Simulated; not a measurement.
# 1T-CdCl2 bilayer (AA) in a perpendicular field, part 3 of 3

What dipole does a perpendicular field induce in the 1T-CdCl2 bilayer (AA), and does the gap follow? A positive field points along +c.

Plane-wave DFT, PBE-D3(BJ), built-in PAW (the session's first sound run).

So far, gap on the k-mesh (eV): step 2 (relaxing the slab) 3.76; step 5 (band structure, smearing width 0.02585 eV, field -0.1 V/Å) 3.67; step 6 (band structure, smearing width 0.02585 eV, field 0.2 V/Å) 3.52; step 7 (band structure, smearing width 0.02585 eV, field -0.2 V/Å) 3.52; step 8 (band structure, smearing width 0.02585 eV, field 0.35 V/Å) 3.25.

## (9) Response, atoms held

This step: plane-wave DFT, PBE-D3(BJ), built-in PAW; response to a field along the normal, atoms held.

The dipoles give the slope, and the difference of two potentials shows where the field is screened.

Numbers from this step:

```
equivalent conductor thickness p/(ε₀AE) : 7.938 Å
distance between the outer atoms        : 8.783 Å
```

Dipole of the cell against applied field:

| applied field (V/Å) | dipole of the cell (e·Å) |
| --- | --- |
| -0.200 | -0.113 |
| -0.100 | -0.0563 |
| 0.000 | -4.9e-6 |
| 0.100 | 0.0563 |
| 0.200 | 0.113 |
| 0.350 | 0.197 |

Local field over the applied field, running mean. From the potentials at -0.1 and 0.1 V/Å; running mean over 2.5 Å. The local field over applied field by z:

| z (Å) | local field over applied field |
| --- | --- |
| 4.5 | 1.000 |
| 5.0 | 0.999 |
| 5.5 | 0.996 |
| 6.0 | 0.985 |
| 6.5 | 0.955 |
| 7.0 | 0.880 |
| 7.5 | 0.750 |
| 8.0 | 0.591 |
| 8.5 | 0.434 |
| 9.0 | 0.307 |
| 9.5 | 0.231 |
| 10.0 | 0.201 |
| 10.5 | 0.196 |
| 11.0 | 0.206 |
| 11.5 | 0.243 |
| 12.0 | 0.319 |
| 12.5 | 0.418 |
| 13.0 | 0.491 |
| 13.5 | 0.508 |
| 14.0 | 0.466 |
| 14.5 | 0.375 |
| 15.0 | 0.281 |
| 15.5 | 0.222 |
| 16.0 | 0.199 |
| 16.5 | 0.196 |
| 17.0 | 0.210 |
| 17.5 | 0.257 |
| 18.0 | 0.356 |
| 18.5 | 0.500 |
| 19.0 | 0.662 |
| 19.5 | 0.812 |
| 20.0 | 0.919 |
| 20.5 | 0.972 |
| 21.0 | 0.991 |
| 21.5 | 0.998 |
| 22.0 | 0.999 |
| 22.5 | 1.000 |

Electrons, planar mean, per unit field. Table of induced electron density by z:

| z (Å) | induced electron density (e/Å³ per V/Å) |
| --- | --- |
| 4.5 | 1.0e-6 |
| 5.0 | 4.1e-6 |
| 5.5 | 1.6e-5 |
| 6.0 | 5.8e-5 |
| 6.5 | 2.0e-4 |
| 7.0 | 6.1e-4 |
| 7.5 | 0.00168 |
| 8.0 | 0.00327 |
| 8.5 | 0.00257 |
| 9.0 | 8.8e-4 |
| 9.5 | -1.7e-4 |
| 10.0 | -7.8e-4 |
| 10.5 | 1.1e-4 |
| 11.0 | 7.9e-4 |
| 11.5 | -6.7e-5 |
| 12.0 | -0.00117 |
| 12.5 | -0.00280 |
| 13.0 | -0.00212 |
| 13.5 | 6.2e-4 |
| 14.0 | 0.00291 |
| 14.5 | 0.00207 |
| 15.0 | 5.5e-4 |
| 15.5 | -4.5e-4 |
| 16.0 | -6.3e-4 |
| 16.5 | 3.8e-4 |
| 17.0 | 7.7e-4 |
| 17.5 | -2.8e-4 |
| 18.0 | -0.00153 |
| 18.5 | -0.00333 |
| 19.0 | -0.00262 |
| 19.5 | -0.00111 |
| 20.0 | -3.8e-4 |
| 20.5 | -1.2e-4 |
| 21.0 | -3.3e-5 |
| 21.5 | -8.9e-6 |
| 22.0 | -2.2e-6 |
| 22.5 | -5.7e-7 |

The smaller of the gaps on the path and on the k-mesh, counted as 0 under 0.03 eV; in a wide-gap layer a fall can come from a state in the tilted vacuum. Table of gap by applied field:

| applied field (V/Å) | gap (eV) |
| --- | --- |
| -0.200 | 3.52 |
| -0.100 | 3.67 |
| 0.000 | 3.76 |
| 0.100 | 3.67 |
| 0.200 | 3.52 |
| 0.350 | 3.25 |

By hand: between -0.1 and 0.1 V/Å the dipole changes by 0.1127 e·Å, a slope of 0.5634 e·Å²/V. A perfect conductor of thickness t has p = ε₀AEt, so t = 180.95 × 0.5634 / 12.842 = 7.94 Å (e/ε₀ = 180.95 V·Å, A in Å²).

The induced dipole is that of a conductor 7.94 Å thick.

## (10) With spin-orbit coupling

This step: plane-wave DFT, PBE, fully relativistic PAW with spin-orbit coupling.

Heavy atoms split their bands by spin-orbit coupling, so this run uses fully relativistic files and two-component states.

File input.yaml:

```yaml
crystal:
  lattice:
    - [3.8508037484, 0.0, 0.0]
    - [-1.9254018742, 3.3348938711, 0.0]
    - [0.0, 0.0, 26.7826936376]
  atoms:
    - { symbol: Cl, position: [0.6666666667, 0.3333333333, 0.3360378953] }
    - { symbol: Cd, position: [0.0, 0.0, 0.3903246486] }
    - { symbol: Cl, position: [0.3333333333, 0.6666666667, 0.4443091039] }
    - { symbol: Cl, position: [0.6666666667, 0.3333333333, 0.5556908961] }
    - { symbol: Cd, position: [0.0, 0.0, 0.6096753514] }
    - { symbol: Cl, position: [0.3333333333, 0.6666666667, 0.6639621047] }
kpoints:
  mp_grid: { grid: [12, 12, 1] }
  band_path: { path: [[0, 0, 0], [0.12, 0, 0]], npoints: 24 }
hamiltonian:
  xc: pbe
  pseudopotentials: { kind: paw_fr }
magnetization:
  noncollinear: true
  spin_orbit: true
scf:
  occupations: { method: fermi_dirac, width: 0.02585 }
  convergence: { dr2_threshold: 1.0e-09 }
efield:
  axis: 3
  dipole_correction: true
  ramp_position: 0.97
  ramp_width: 0.06
  amplitude: 0
output:
  write_potential: true
  write_density: true
  volumetric_format: npy
```

Run with:

```bash
$ dft run input.yaml --threads 4 --pin off --max-ram 6144MiB --backend cpu --events-out ev --progress --plain --runs-dir out
```

Numbers of over 12 decimals in the logs are rounded to 6 here.

What it wrote:

```text
[...]
non-collinear run that drives no moment, with spin-orbit: no starting moment large enough to seed its density (crystal.atoms[].spin), no starting occupations that ask for one, no magnetisation constraint and no magnetic field, so the semilocal B_xc is pinned to zero
Crystal: 6 atoms, lattice volume = 343.944 Å³
Basis set: ecut = 420 eV, 6749 PW (Γ)
Bands: 82, of which v1, the nominal top of the filled ones, is band 68 counted from 1 (67 counted from 0)
Symmetry: 6 space group operations + 6 with time reversal
k-points: 19 of 144 (time reversal used)
Projection manifold: j_resolved (fully-relativistic pseudo-atomic orbitals)
[...]
SCF iter   1: F=—  HF=-20840.198111 eV  |F-HF|=—  |Δ(HF+E_count)|=         —  Δρ=2.31e-2  dr2=4.18e0  dr2_m=0.00e0 (ungated)  ethr=3.10e-3  |M|=0.00e0 ∫|m|=0.00e0 μB  |m|>n=0.0e0 m-floor=0.0e0 τ_xc=0.0e0  β_m=0.30  p=0.000 e·Å  D=8.42e-14 V/Å  ΔV_dip=-0.00 eV  dr2_dipole=6.20e-8  V_vac-E_F(+/−)=5.85/5.85 eV  ⟨swp⟩=12.1  Hψ=9038  notcnv=0  defer=15
[...]
spin=Noncollinear: Resta preconditioning applied to the charge; magnetization (m_x, m_y, m_z) channels mix plain (no charge-response kernel on spin).
SCF iter   2: F=—  HF=-20839.212036 eV  |F-HF|=—  |Δ(HF+E_count)|=   9.86e-1  Δρ=1.33e-2  dr2=1.14e0  dr2_m=0.00e0 (ungated)  ethr=3.10e-3  |M|=0.00e0 ∫|m|=0.00e0 μB  |m|>n=0.0e0 m-floor=0.0e0 τ_xc=0.0e0  β_m=0.46  p=0.000 e·Å  D=3.44e-5 V/Å  ΔV_dip=-0.00 eV  dr2_dipole=6.77e-9  V_vac-E_F(+/−)=5.95/5.95 eV  ⟨swp⟩=2.5  Hψ=2252  notcnv=0  defer=180
[...]
SCF iter  10: F=-20838.888962 eV  HF=-20838.888962 eV  |F-HF|=5.82e-11  |Δ(HF+E_count)|=  8.88e-10  Δρ=1.83e-7  dr2=9.49e-11  dr2_m=0.00e0 (ungated)  ethr=1.47e-12  |M|=0.00e0 ∫|m|=0.00e0 μB  |m|>n=0.0e0 m-floor=0.0e0 τ_xc=0.0e0  p=-0.000 e·Å  D=-1.20e-7 V/Å  ΔV_dip=0.00 eV  dr2_dipole=1.73e-13  V_vac-E_F(+/−)=6.06/6.06 eV  ⟨swp⟩=17.3  Hψ=6371  notcnv=0
SCF 1 converged in 10 iterations: F = -20838.888962 eV  dr2 = 9.49e-11
[...]
SCF converged after 10 iterations
Magnetization: |M| = 0.0000 μB,  M = (+0.0000, +0.0000, +0.0000) μB
Absolute magnetization: 0.0000 μB (∫|m|)
  site 0: m = (+0.0000, +0.0000, +0.0000) μB, |m| = 0.0000 μB  (R = 1.10 Å)
  site 1: m = (+0.0000, +0.0000, +0.0000) μB, |m| = 0.0000 μB  (R = 1.09 Å)
  site 2: m = (+0.0000, +0.0000, +0.0000) μB, |m| = 0.0000 μB  (R = 1.09 Å)
  site 3: m = (+0.0000, +0.0000, +0.0000) μB, |m| = 0.0000 μB  (R = 1.09 Å)
  site 4: m = (+0.0000, +0.0000, +0.0000) μB, |m| = 0.0000 μB  (R = 1.09 Å)
  site 5: m = (+0.0000, +0.0000, +0.0000) μB, |m| = 0.0000 μB  (R = 1.10 Å)
Free energy (F): -20838.888962 eV
[...]
Internal energy: -20838.888962 eV  (E = F + TS)
E sigma→0 (E₀):  -20838.888962 eV
Fermi energy:    -0.943990 eV
Dipole field:    D = 0.000000 V/Å  (p = 0.000001 e·Å, saw-weighted, corrected)
Work function:   Φ+ = 6.0565 eV   Φ− = 6.0565 eV
[...]
--- Band table (eV; the first three rows and the last of 19) ---
  k-point 0: bands = [... 64 lower, -2.8914, -2.8914, -2.8424, -2.8424, 0.8943, 0.8943, 1.4029, 1.4029, ... 10 higher]
  k-point 1: bands = [... 64 lower, -2.9298, -2.9298, -2.8702, -2.8702, 1.1103, 1.1103, 1.5417, 1.5417, ... 10 higher]
  k-point 2: bands = [... 64 lower, -2.9585, -2.9585, -2.8820, -2.8820, 1.5953, 1.5953, 1.8413, 1.8413, ... 10 higher]
  k-point 18: bands = [... 64 lower, -3.0364, -3.0364, -3.0097, -3.0097, 2.3725, 2.3725, 2.5555, 2.5555, ... 10 higher]
```

It took 58 s on 4 threads of AMD EPYC 7R13 (Zen 3), shared host; peak memory 2.6 GiB; 3.8 min of CPU time.

This step gave:

| Item | Value |
| --- | --- |
| gap on the k-mesh | 3.737 eV |
| dipole along the normal | 5.84e-7 e·Å |
| gap along the path | 3.737 eV |
| smallest direct gap along the path | 3.737 eV |
| ionisation energy, upper face | 7.955 eV |
| electron affinity, upper face | 4.218 eV |
| gap, the smaller of path and mesh | 3.737 eV |

The electronic bands at the labelled points (eV, zero at the Fermi level of the run, which the smearing sets inside the gap):

| point | band 65 | band 66 | band 67 | band 68 | band 69 | band 70 | band 71 | band 72 |
| --- | --- | --- | --- | --- | --- | --- | --- | --- |
| Γ | -1.95 | -1.95 | -1.90 | -1.90 | 1.84 | 1.84 | 2.35 | 2.35 |
| halfway | -1.97 | -1.97 | -1.92 | -1.92 | 1.95 | 1.95 | 2.42 | 2.42 |
| end | -2.00 | -2.00 | -1.93 | -1.93 | 2.25 | 2.25 | 2.61 | 2.61 |

The gap is 3.74 eV, with the valence edge 7.95 eV and the conduction edge 4.22 eV under the upper vacuum level.

## (11) With spin-orbit coupling, field -0.2 V/Å

The same in a field along the normal.

Changes to input.yaml since step 10:

```diff
@@ -27,5 +27,5 @@
   dipole_correction: true
-  ramp_position: 0.97
-  ramp_width: 0.06
-  amplitude: 0
+  ramp_position: 0.9522
+  ramp_width: 0.0956
+  amplitude: -0.2
 output:
```

What it wrote:

```text
[...]
Crystal: 6 atoms, lattice volume = 343.944 Å³
Basis set: ecut = 420 eV, 6749 PW (Γ)
Bands: 82, of which v1, the nominal top of the filled ones, is band 68 counted from 1 (67 counted from 0)
Symmetry: 6 space group operations + 6 with time reversal
k-points: 19 of 144 (time reversal used)
[...]
k-point 1: bands = [... 64 lower, -2.8397, -2.8396, -2.6983, -2.6975, 1.0297, 1.0313, 1.6155, 1.6160, ... 10 higher]
  k-point 2: bands = [... 64 lower, -3.0117, -3.0087, -2.7192, -2.7176, 1.4830, 1.4848, 1.9476, 1.9480, ... 10 higher]
  k-point 18: bands = [... 64 lower, -2.9672, -2.9400, -2.9174, -2.8926, 2.2485, 2.2486, 2.6766, 2.6769, ... 10 higher]
[key lines of the parts left out:]
SCF converged after 10 iterations
Magnetization: |M| = 0.0000 μB,  M = (+0.0000, +0.0000, +0.0000) μB
Free energy (F): -20838.900232 eV
Fermi energy:    -0.899822 eV
Dipole field:    D = -0.059289 V/Å  (p = -0.112694 e·Å, saw-weighted, corrected)
```

The job ended after 58 s (4 threads; peak memory 2.6 GiB).

This step gave:

* gap on the k-mesh: 3.491 eV
* dipole along the normal: -0.1127 e·Å
* gap along the path: 3.491 eV
* smallest direct gap along the path: 3.491 eV
* gap, the smaller of path and mesh: 3.491 eV

The dipole is -0.113 e·Å, and the gap 3.491 eV.

## (12) Varying the input

This step: plane-wave DFT, PBE-D3(BJ), built-in PAW.

A run with a changed input: it repeats the earlier run at 0.1 V/Å with kpoints.mp_grid.grid from [12, 12, 1] to [18, 18, 1] and scf.mixing.preconditioner to resta.

input.yaml, the sections that differ from step 11:

```yaml
kpoints:
  mp_grid: { grid: [18, 18, 1] }
  band_path:
    path: [[0, 0, 0], [0.5, 0, 0], [0.33333333, 0.33333333, 0], [0, 0, 0]]
    npoints: 16
hamiltonian:
  xc: pbe
  dispersion: d3bj
scf:
  occupations: { method: fermi_dirac, width: 0.02585 }
  convergence: { dr2_threshold: 1.0e-10 }
  mixing: { preconditioner: resta }
efield:
  axis: 3
  dipole_correction: true
  ramp_position: 0.9522
  ramp_width: 0.0956
  amplitude: 0.1
# crystal, output: as in step 11
# magnetization: removed
```

What it wrote:

```text
[...]
Crystal: 6 atoms, lattice volume = 343.944 Å³
Basis set: ecut = 420 eV, 6749 PW (Γ)
Bands: 41, of which v1, the nominal top of the filled ones, is band 34 counted from 1 (33 counted from 0)
Symmetry: 6 space group operations
k-points: 37 of 324 (time reversal used)
[...]
SCF iter   1: F=—  HF=-20836.036005 eV  |F-HF|=—  |Δ(HF+E_count)|=         —  Δρ=2.29e-2  dr2=4.09e0  ethr=3.10e-3  p=0.074 e·Å  D=3.88e-2 V/Å  ΔV_dip=-1.04 eV  dr2_dipole=8.70e-4  V_vac-E_F(+/−)=6.47/5.15 eV  ⟨swp⟩=11.9  Hψ=7992  notcnv=0
[...]
SCF iter  11: F=-20834.717920 eV  HF=-20834.717920 eV  |F-HF|=8.00e-11  |Δ(HF+E_count)|=  8.48e-10  Δρ=6.33e-8  dr2=9.32e-12  ethr=1.00e-12  p=0.056 e·Å  D=2.96e-2 V/Å  ΔV_dip=-0.79 eV  dr2_dipole=1.31e-14  V_vac-E_F(+/−)=6.78/5.22 eV  ⟨swp⟩=15.9  Hψ=5472  notcnv=0
SCF 1 converged in 11 iterations: F = -20834.717920 eV  dr2 = 9.32e-12
[...]
SCF converged after 11 iterations
Stability not checked: this state was not tested for a lower state beside it, because the mixer in use, unlike msr1, does not test its closes by its own steps (another_mixer; see scf.mixing.algorithm and scf.lower_state_search)
Free energy (F): -20834.717920 eV
[...]
Internal energy: -20834.717920 eV  (E = F + TS)
E sigma→0 (E₀):  -20834.717920 eV
Fermi energy:    -0.918738 eV
Dipole field:    D = 0.029639 V/Å  (p = 0.056336 e·Å, saw-weighted, corrected)
Work function:   not extracted (applied field tilts the vacuum); planar V_es + V_field profile in the machine report
[...]
--- Band table (eV; the first three rows and the last of 37) ---
  k-point 0: bands = [... 30 lower, -2.9981, -2.9981, -2.7941, -2.7941, 0.8737, 1.4193, 3.3112, 3.5232, ... 3 higher]
  k-point 1: bands = [... 30 lower, -3.0593, -3.0027, -2.8615, -2.7981, 0.9724, 1.4852, 3.4182, 3.6314, ... 3 higher]
  k-point 2: bands = [... 30 lower, -3.1409, -3.0246, -3.0145, -2.8081, 1.2313, 1.6571, 3.7048, 3.9243, ... 3 higher]
  k-point 36: bands = [... 30 lower, -3.3635, -3.3522, -3.0107, -2.9843, 2.3290, 2.5956, 5.4417, 5.4708, ... 3 higher]
```

It took 16 s on 4 threads; peak memory 0.97 GiB; 61 s of CPU time.

Numbers from this step:

* gap on the k-mesh: 3.668 eV
* dipole along the normal: 0.05634 e·Å
* gap along the path: 3.668 eV
* smallest direct gap along the path: 3.668 eV
* gap, the smaller of path and mesh: 3.668 eV

Electronic bands along the path, in eV, zero at the Fermi level of the run, which the smearing sets inside the gap:

| point | band 31 | band 32 | band 33 | band 34 | band 35 | band 36 | band 37 | band 38 |
| --- | --- | --- | --- | --- | --- | --- | --- | --- |
| Γ | -2.08 | -2.08 | -1.88 | -1.88 | 1.79 | 2.34 | 4.23 | 4.44 |
| halfway | -2.50 | -2.13 | -2.09 | -1.91 | 2.83 | 3.08 | 5.13 | 5.44 |
| M | -2.25 | -2.16 | -2.05 | -1.93 | 2.75 | 2.97 | 4.99 | 5.21 |
| halfway | -2.38 | -2.31 | -2.10 | -2.01 | 3.06 | 3.25 | 5.59 | 5.85 |
| K | -2.44 | -2.43 | -2.09 | -2.07 | 3.25 | 3.51 | 6.36 | 6.39 |
| halfway | -2.41 | -2.35 | -2.16 | -1.98 | 3.03 | 3.22 | 5.69 | 5.90 |
| Γ | -2.08 | -2.08 | -1.88 | -1.88 | 1.79 | 2.34 | 4.23 | 4.44 |

| quantity | this run | earlier run | difference |
| --- | --- | --- | --- |
| dipole along the normal (e·Å) | 0.05634 | 0.05634 | 1.1e-7 |
| gap along the path (eV) | 3.668 | 3.668 | -1.0e-6 |
| smallest direct gap along the path (eV) | 3.668 | 3.668 | -1.0e-6 |
| gap on the k-mesh (eV) | 3.668 | 3.668 | 2.1e-8 |

Nothing in the table moves by 0.01 in its unit (for the dipole 0.5 % and 5e-5 e·Å).

## (13) Varying the input: basis.ecutwfc = "550 eV"

Another changed input: it repeats the earlier run at 0.1 V/Å with basis.ecutwfc to 550 eV.

Changes to input.yaml since step 12:

```diff
@@ -13,3 +13,3 @@
 kpoints:
-  mp_grid: { grid: [18, 18, 1] }
+  mp_grid: { grid: [12, 12, 1] }
   band_path:
@@ -23,3 +23,2 @@
   convergence: { dr2_threshold: 1.0e-10 }
-  mixing: { preconditioner: resta }
 efield:
@@ -34 +33,3 @@
   volumetric_format: npy
+basis:
+  ecutwfc: "550 eV"
```

What it wrote:

```text
[...]
Crystal: 6 atoms, lattice volume = 343.944 Å³
Basis set: ecut = 550 eV, 10141 PW (Γ)
Bands: 41, of which v1, the nominal top of the filled ones, is band 34 counted from 1 (33 counted from 0)
Symmetry: 6 space group operations
k-points: 19 of 144 (time reversal used)
[...]
SCF iter   1: F=—  HF=-20836.039550 eV  |F-HF|=—  |Δ(HF+E_count)|=         —  Δρ=2.29e-2  dr2=4.10e0  ethr=3.10e-3  p=0.074 e·Å  D=3.88e-2 V/Å  ΔV_dip=-1.04 eV  dr2_dipole=8.71e-4  V_vac-E_F(+/−)=6.47/5.16 eV  ⟨swp⟩=11.7  Hψ=4098  notcnv=0
[...]
SCF iter  11: F=-20834.723551 eV  HF=-20834.723551 eV  |F-HF|=1.82e-11  |Δ(HF+E_count)|=  1.46e-11  Δρ=9.16e-8  dr2=1.93e-11  ethr=1.00e-12  p=0.056 e·Å  D=2.96e-2 V/Å  ΔV_dip=-0.79 eV  dr2_dipole=2.52e-14  V_vac-E_F(+/−)=6.78/5.22 eV  ⟨swp⟩=17.3  Hψ=3132  notcnv=0
SCF 1 converged in 11 iterations: F = -20834.723551 eV  dr2 = 1.93e-11
[...]
SCF converged after 11 iterations
Free energy (F): -20834.723551 eV
[...]
Internal energy: -20834.723551 eV  (E = F + TS)
E sigma→0 (E₀):  -20834.723551 eV
Fermi energy:    -0.926280 eV
Dipole field:    D = 0.029638 V/Å  (p = 0.056335 e·Å, saw-weighted, corrected)
Work function:   not extracted (applied field tilts the vacuum); planar V_es + V_field profile in the machine report
[...]
--- Band table (eV; the first three rows and the last of 19) ---
  k-point 0: bands = [... 30 lower, -2.9984, -2.9984, -2.7944, -2.7944, 0.8741, 1.4197, 3.3113, 3.5233, ... 3 higher]
  k-point 1: bands = [... 30 lower, -3.1111, -3.0083, -2.9390, -2.8029, 1.0871, 1.5616, 3.5440, 3.7593, ... 3 higher]
  k-point 2: bands = [... 30 lower, -3.3228, -3.0577, -3.0293, -2.8198, 1.5592, 1.8743, 4.0554, 4.2953, ... 3 higher]
  k-point 18: bands = [... 30 lower, -3.3638, -3.3524, -3.0110, -2.9846, 2.3295, 2.5961, 5.4417, 5.4708, ... 3 higher]
```

Elapsed: 16 s, on 4 threads; peak memory 1.1 GiB; 63 s of CPU time.

The electronic bands at the labelled points (eV, zero at the Fermi level of the run, which the smearing sets inside the gap):

| point | band 31 | band 32 | band 33 | band 34 | band 35 | band 36 | band 37 | band 38 |
| --- | --- | --- | --- | --- | --- | --- | --- | --- |
| Γ | -2.07 | -2.07 | -1.87 | -1.87 | 1.80 | 2.35 | 4.24 | 4.45 |
| halfway | -2.49 | -2.12 | -2.09 | -1.91 | 2.84 | 3.09 | 5.14 | 5.44 |
| M | -2.24 | -2.15 | -2.04 | -1.92 | 2.76 | 2.98 | 5.00 | 5.22 |
| halfway | -2.37 | -2.30 | -2.10 | -2.00 | 3.07 | 3.26 | 5.59 | 5.86 |
| K | -2.44 | -2.43 | -2.08 | -2.06 | 3.26 | 3.52 | 6.37 | 6.40 |
| halfway | -2.40 | -2.34 | -2.16 | -1.97 | 3.03 | 3.23 | 5.70 | 5.91 |
| Γ | -2.07 | -2.07 | -1.87 | -1.87 | 1.80 | 2.35 | 4.24 | 4.45 |

| quantity | this run | earlier run | difference |
| --- | --- | --- | --- |
| dipole along the normal (e·Å) | 0.05634 | 0.05634 | -6.7e-7 |
| gap along the path (eV) | 3.668 | 3.668 | 6.8e-4 |
| smallest direct gap along the path (eV) | 3.668 | 3.668 | 6.8e-4 |
| gap on the k-mesh (eV) | 3.668 | 3.668 | 6.8e-4 |

Nothing in the table moves by 0.01 in its unit (for the dipole 0.5 % and 5e-5 e·Å).

## (14) What came out

```
gap without field                          : 3.76 eV
ionisation energy, upper face              : 7.98 eV
electron affinity, upper face              : 4.22 eV
equivalent conductor thickness, atoms held : 7.94 Å
```

The induced dipole equals that of a perfect conductor 7.94 Å thick, while the outer atoms lie 8.78 Å apart; an out-of-plane ε follows only once a thickness t is chosen, by 1 − 1/ε = 7.94 Å / t. The gap goes from 3.76 eV to 3.25 eV at 0.35 V/Å. In a field the lowest empty level of a wide-gap layer can be a state in the vacuum, whose place depends on the cell. With the field reversed the gap is 3.52 eV at -0.2 V/Å. Semilocal functionals give gaps that are too small, and excitons are not included. The field series itself is without spin-orbit coupling.

[Logs are printed without paths, hosts, clocks, repeated set-up lines and the standing remarks that a program may print on its own settings, such as how far it seeks lower states.]

[Hosts, paths, dates, database ids (printed as entryN), source tags and the programs' standing remarks are cut or masked in the printed files.]

[Maps of the electrostatic potential energy from the program leave out the sawtooth potential of an applied field or a dipole correction, so their vacuum need not be flat; planar profiles and work functions include it.]
